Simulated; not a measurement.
# Zr2COS MXene monolayer: dipole of the cell against applied field, fitted and tested on a withheld row

System: Zr2COS MXene monolayer, 1 S, 2 Zr, 1 C and 1 O in the cell. Cell as run: a = 3.362, b = 3.362, c = 23.224 Å, angles 90.0, 90.0, 120.0°, 5 atoms. From the study “Zr2COS MXene monolayer in a perpendicular field”.

Method: plane-wave DFT, PBE-D3(BJ), built-in PAW (set soft_1); response to a field along the normal, atoms held; PAW set soft_1. The program's warnings: vacuum below Fermi and xc potential rough in thin density. There is no gap over 0.03 eV, with or without the field. The main runs have no spin polarisation; a magnetic state could lie lower and would change these results. The field series itself is without spin-orbit coupling.

Results; the value marked ? is withheld:

```csv
applied field (V/Å),dipole of the cell (e·Å)
-0.3,-0.0302
-0.1,?
0,0.0778
0.1,0.1138
0.5,0.2577
```

Q: What dipole of the cell should the row at applied field = -0.1 V/Å hold? Fit a suitable law to the other rows.

**Law.** In a weak field the induced dipole is proportional to the field, so the points should lie on a straight line whose intercept is the permanent dipole. In symbols, p = c0 + c1 F, with dipole of the cell in e·Å.

**Fit.** Least squares on 4 rows: the means are 0.075 for F and 0.104775 for the value; the sums about the means are Sxx = 0.3275 and Sxy = 0.117857. So c1 = Sxy/Sxx = 0.35987 and c0 = 0.104775 − c1 × 0.075 = 0.077785.

```csv
applied field (V/Å),computed,fit,computed − fit
-0.3,-0.0302,-0.03018,-0.00002
0,0.0778,0.07779,0.00001
0.1,0.1138,0.11377,0.00003
0.5,0.2577,0.25772,-0.00002
```

The slope, 0.36 e Å²/V, is the response of the cell; times 14.40 eV Å it is a polarisability volume α of 5.18 Å³. Over the cell's area of 9.787 Å², 4πα/A = 6.65 Å, which in a slab model is d (1 − 1/ε).

**Prediction.** At applied field = -0.1 V/Å the law predicts 0.04180 e·Å. The computed value is 0.0418 e·Å, within one unit of its last digit of the prediction. The row lies between fitted rows, so this is an interpolation. The miss is of the size of the rounding of the printed values.

Wall times in the study that this comes from, which may hold more runs than are used here (PBE-D3(BJ), Zr2CSO, 5 atoms, k-mesh 18×18×1, cutoff 420 eV), all on 4 threads of Arm Neoverse V1, shared host:

| run | runs | wall time |
| --- | --- | --- |
| SCF, bands and DOS | 2 | 22 s each |
| SCF and bands | 3 | 11 s each |

[Logs are printed without paths, hosts, clocks, repeated set-up lines and the standing remarks that a program may print on its own settings, such as how far it seeks lower states.]

[Hosts, paths, dates, database ids (printed as entryN), source tags and the programs' standing remarks are cut or masked in the printed files.]

[Maps of the electrostatic potential energy from the program leave out the sawtooth potential of an applied field or a dipole correction, so their vacuum need not be flat; planar profiles and work functions include it.]
